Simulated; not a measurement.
**Quasiparticle gap of Si2MoN4 (MoSi2N4-type monolayer)**

How far does one-shot GW move the PBEsol gap of Si2MoN4 (MoSi2N4-type monolayer)?

Program: an electronic-structure code. Level of theory: PBEsol, then G0W0 on it, plane waves, PAW. Results are calculated unless marked as measured.

This is a report of a sequence of runs, with most program output left out.

### Step 1. The starting structure

The cell holds 7 atoms: 1 Mo, 4 N and 2 Si. Its edges and angles: a = 2.890 Å, b = 2.890 Å, c = 37.100 Å, α = 90.0°, β = 90.0°, γ = 120.0°. Vacuum lies along c.

The structure was relaxed with PBEsol. The runs that relaxed it are not among those shown. The default PAW set here is soft_2. Its files were made with PBE. The Coulomb interaction is cut off across the vacuum.

### Step 2. Bands along the symmetry lines

Levels along a band path, at the cheap level, show where the edges lie and whether the meshes to come will hold them.

This step: DFT, PBEsol, plane waves, PAW.

Contents of input.yaml:

```yaml
crystal:
  lattice:
    - [2.8898995582, 0.0, 0.0]
    - [-1.4449497791, 2.5027264318, 0.0]
    - [0.0, 0.0, 37.1]
  atoms:
    - { symbol: Mo, position: [0.0, 0.0, 0.5] }
    - { symbol: "N", position: [0.3333333333, 0.6666666667, 0.5332982287] }
    - { symbol: "N", position: [0.3333333333, 0.6666666667, 0.4667017713] }
    - { symbol: Si, position: [0.3333333333, 0.6666666667, 0.5802011075] }
    - { symbol: Si, position: [0.3333333333, 0.6666666667, 0.4197988925] }
    - { symbol: "N", position: [0.6666666667, 0.3333333333, 0.5939103712] }
    - { symbol: "N", position: [0.6666666667, 0.3333333333, 0.4060896288] }
  periodic: [true, true, false]
kpoints:
  mp_grid: { grid: [9, 9, 1] }
  band_path:
    path:
      - [0, 0, 0]
      - [0.5, 0, 0]
      - [0.3333333333333, 0.3333333333333, 0]
      - [0, 0, 0]
    npoints: 10
hamiltonian:
  xc: pbesol
scf:
  occupations: { method: fermi_dirac, width: 0.02 }
  n_extra_bands: 6
output:
  eigenvalues: true
  write_density: true
  write_potential: true
  elf: true
  volumetric_format: npy
```

Command:

```console
> dft run input.yaml --threads 3 --pin off --max-ram 92160MiB --backend cuda --events-out ev --progress --plain --runs-dir out --devices 1 --max-vram 13GiB
```

Run time: 11 s. Hardware: 1 × NVIDIA H100 80GB HBM3 (shared by 6 runs) with 3 threads of AMD EPYC 7R13 (Zen 3), shared host; peak memory 0.96 GiB; 6 s of CPU time.

This step gave:

```
filled bands                    : 21
gap                             : 1.728 eV
valence top at                  : Γ
conduction bottom at            : K
least direct gap                : 2.100 eV
cell height                     : 37.1 Å
thickness between outer atoms   : 6.968 Å
ionisation potential (top face) : 5.384 eV
electron affinity (top face)    : 3.656 eV
```

The gap is indirect, with the least direct gap 0.37 eV higher.

Electronic bands along the path, in eV, zero at the top of the highest nominally filled band:

```
  point  band 18  band 19  band 20  band 21  band 22  band 23  band 24  band 25
      Γ    -2.65    -2.65    -2.37     0.00     2.83     2.83     3.11     3.11
halfway    -3.39    -3.05    -2.31    -1.16     2.73     2.78     3.37     4.32
      M    -2.80    -2.03    -1.97    -1.07     2.30     2.80     3.15     3.50
halfway    -3.22    -2.48    -2.12    -0.78     2.44     3.58     3.85     4.21
      K    -3.09    -2.65    -2.28    -0.37     1.73     4.13     4.99     5.06
halfway    -2.96    -2.76    -2.36    -1.34     2.75     2.97     3.53     4.56
      Γ    -2.65    -2.65    -2.37     0.00     2.83     2.83     3.11     3.11
```

Valence density in the ca plane at fractional y = 0.667, with atoms of N and Si within 0.2 Å of it. It is the smooth field of the valence electrons, not physical close to the nuclei.

Ten steps, logarithmic in the rise over the least value, from '0' (0.0 e/Å³) to '9' (3.4 e/Å³), each cell a mean:
```
00000000000000000013466543334567754433456653
00000000000000000013466543334567754333456653
00000000000000000012456544456666666554456643
00000000000000000012455555688765578876555542
00000000000000000012344346899865689987533442
00000000000000000012343246899965689997533432
00000000000000000012455456788765578876545542
00000000000000000012456554556666666654456643
```
Columns run along c (16.0 Å, from fractional 0.20 to 0.63 of the cell), rows up along a (2.9 Å). Atoms in or near the plane, at fractional coordinates: N at (0.53, 0.33), N at (0.47, 0.33), Si at (0.58, 0.33), Si at (0.42, 0.33).

ELF in the ca plane at fractional y = 0.667, with atoms of N and Si within 0.2 Å of it. It is the smooth field of the valence electrons, not physical close to the nuclei.

Values, 5 rows by 16 columns, each cell a mean:
```
0.00 0.00 0.00 0.00 0.00 0.01 0.20 0.63 0.60 0.12 0.15 0.40 0.15 0.12 0.60 0.63
0.00 0.00 0.00 0.00 0.00 0.01 0.12 0.56 0.60 0.32 0.44 0.25 0.44 0.32 0.60 0.56
0.00 0.00 0.00 0.00 0.00 0.00 0.03 0.27 0.24 0.73 0.64 0.29 0.64 0.73 0.24 0.27
0.00 0.00 0.00 0.00 0.00 0.00 0.02 0.18 0.20 0.78 0.51 0.33 0.51 0.78 0.20 0.18
0.00 0.00 0.00 0.00 0.00 0.00 0.08 0.49 0.52 0.48 0.62 0.21 0.62 0.48 0.52 0.49
```
Columns run along c (16.0 Å, from fractional 0.20 to 0.63 of the cell), rows up along a (2.9 Å). Atoms in or near the plane, at fractional coordinates: N at (0.53, 0.33), N at (0.47, 0.33), Si at (0.58, 0.33), Si at (0.42, 0.33).

### Step 3. G0W0 on the 9×9×1 mesh

Now the one-shot GW correction: screening in the RPA, then the self-energy of the levels asked for.

This step: G0W0 on PBEsol, plane waves, PAW.

input.yaml, the sections that differ from step 2:

```yaml
kpoints:
  mp_grid: { grid: [9, 9, 1] }
scf:
  occupations: { method: fixed }
  convergence: { dr2_threshold: 1.0e-10 }
gw:
  n_empty_bands: 702
  ecut_chi: 110.0
  qp_bands: [v2, c2]
  qp_kpoints: band_edges
  screening: { model: contour_deformation }
# crystal, hamiltonian: as in step 2
# output: removed
```

Run time: 2.6 min. Hardware: 1 × NVIDIA H100 80GB HBM3 (shared by 6 runs) with 3 threads; peak memory 3.1 GiB.

This step gave:

```yaml
bands_summed: 723
plane_waves_in_the_screening_matrix: 765
q_points_in_the_mesh: 81
g0w0_gap_on_the_mesh: 2.654 eV
k_of_the_valence_top: 0, 0, 0
k_of_the_conduction_bottom: 0.3333, 0.3333, 0
starting_gap_on_the_mesh: 1.728 eV
z_at_the_valence_top: 0.7551
z_at_the_conduction_bottom: 0.7507
least_direct_g0w0_gap_on_the_computed_points: 2.984 eV
```

The gap on the mesh goes from 1.73 eV to 2.65 eV, a correction of +0.93 eV. Between the two edge states, bare exchange in place of the xc potential would open the gap by 5.30 eV, and correlation takes back 4.37 eV.

Limits: finite bands, cutoff and mesh; coarse mesh for a sheet; no spin-orbit coupling. v1 is the top filled band, c1 the lowest empty one. Levels before and after the correction, in eV, zero at the valence-band top of each column:

|  | conduction bottom | valence top |
| --- | --- | --- |
| Kohn-Sham | 1.73 | 0.00 |
| G0W0 | 2.65 | 0.00 |

```csv
,level,occupation,energy (eV)
Kohn-Sham,Γ v2,2,-2.375
Kohn-Sham,Γ v1,2,0.000
Kohn-Sham,Γ c1-c2,0,2.827
Kohn-Sham,(0.333 0.333 0) v2,2,-2.283
Kohn-Sham,(0.333 0.333 0) v1,2,-0.372
Kohn-Sham,(0.333 0.333 0) c1,0,1.728
Kohn-Sham,(0.333 0.333 0) c2,0,4.129
G0W0,Γ v2,2,-2.945
G0W0,Γ v1,2,0.000
G0W0,Γ c1-c2,0,3.775
G0W0,(0.333 0.333 0) v2,2,-2.944
G0W0,(0.333 0.333 0) v1,2,-0.330
G0W0,(0.333 0.333 0) c1,0,2.654
G0W0,(0.333 0.333 0) c2,0,5.119
```

The parts of the quasiparticle energy at the two band edges (eV; QP = start + Σx + Σc − Vxc):

```
 run               edge  start      Σx     Σc     Vxc     Z     QP
G0W0        valence top  -5.38  -20.91   0.91  -19.92  0.76  -5.47
G0W0  conduction bottom  -3.66  -17.24  -3.46  -21.54  0.75  -2.82
```

### Step 4. Spin-orbit coupling

The many-body steps leave out spin-orbit coupling, so its effect is taken from a two-component run, with twice the bands.

This step: DFT, PBEsol with spin-orbit coupling, plane waves, PAW.

input.yaml, the sections that differ from step 3:

```yaml
kpoints:
  mp_grid: { grid: [9, 9, 1] }
  band_path:
    path:
      - [0, 0, 0]
      - [0.5, 0, 0]
      - [0.3333333333333, 0.3333333333333, 0]
      - [0, 0, 0]
    npoints: 10
scf:
  occupations: { method: fixed }
  n_extra_bands: 12
magnetization:
  noncollinear: true
  spin_orbit: true
output:
  eigenvalues: true
  write_density: true
  write_potential: true
  elf: true
  volumetric_format: npy
# crystal, hamiltonian: as in step 3
# gw: removed
```

The job ended after 9.7 s (1 × NVIDIA H100 80GB HBM3 (shared by 6 runs) with 3 threads; peak memory 1.4 GiB).

This step gave:

```yaml
filled_bands: 42
gap: 1.726 eV
valence_top_at: Γ
conduction_bottom_at: K
least_direct_gap: 2.032 eV
cell_height: 37.1 Å
thickness_between_outer_atoms: 6.968 Å
ionisation_potential_top_face: 5.384 eV
electron_affinity_top_face: 3.659 eV
```

The gap is that of PBEsol.

With spin-orbit coupling the PBEsol gap goes from 1.728 eV to 1.726 eV, a change of −0.003 eV, read at the same corners and edge points and on the mesh. Added to the G0W0 gap, 2.654 eV, it gives 2.652 eV.

### Step 5. Results

```
PBEsol gap                 : 1.73 eV, indirect
G0W0 gap on the mesh       : 2.65 eV, from k = Γ to k = (0.333, 0.333, 0.000)
with the spin-orbit change : 2.65 eV
GW settings                : 9×9×1 mesh, 702 empty bands, screening to 110 eV
known limits               : not at the basis limit; coarse mesh for a sheet
```

What this shows: The correction moves the gap on the mesh from 1.73 eV to 2.65 eV (+0.93 eV): the valence edge shifts by −0.09 eV and the conduction edge by +0.84 eV on the run's own scale; in a sheet such absolute shifts are far from their band limit. Z is 0.76 and 0.75 at the edges, as usual for well-defined quasiparticles. The GW step took 2.6 min, about 14 times the 11 s of the PBEsol step. The run is at finite bands, cutoff and mesh; with a second rung (723 bands and 110 eV gave 2.65 eV, 1312 bands and 165 eV 2.67 eV), a line in one over the bands estimates the limit at 2.70 eV on this mesh. The mesh in the plane is coarse for a sheet; gap and any exciton binding can still move on denser ones.

[Paths, hosts, dates, memory and timing lines, banners, echoed tables and standing remarks are left out of the program output.]

[Logs are printed without paths, hosts, clocks, repeated set-up lines and the standing remarks that a program may print on its own settings, such as how far it seeks lower states.]

[Runs of the session that timed out or met a known fault of the program may be left out.]

[Cells called generated may have been cut or substituted from an entry of the Crystallography Open Database or the Materials Project.]

[Hosts, paths, dates, database ids (printed as entryN), source tags and the programs' standing remarks are cut or masked in the printed files.]
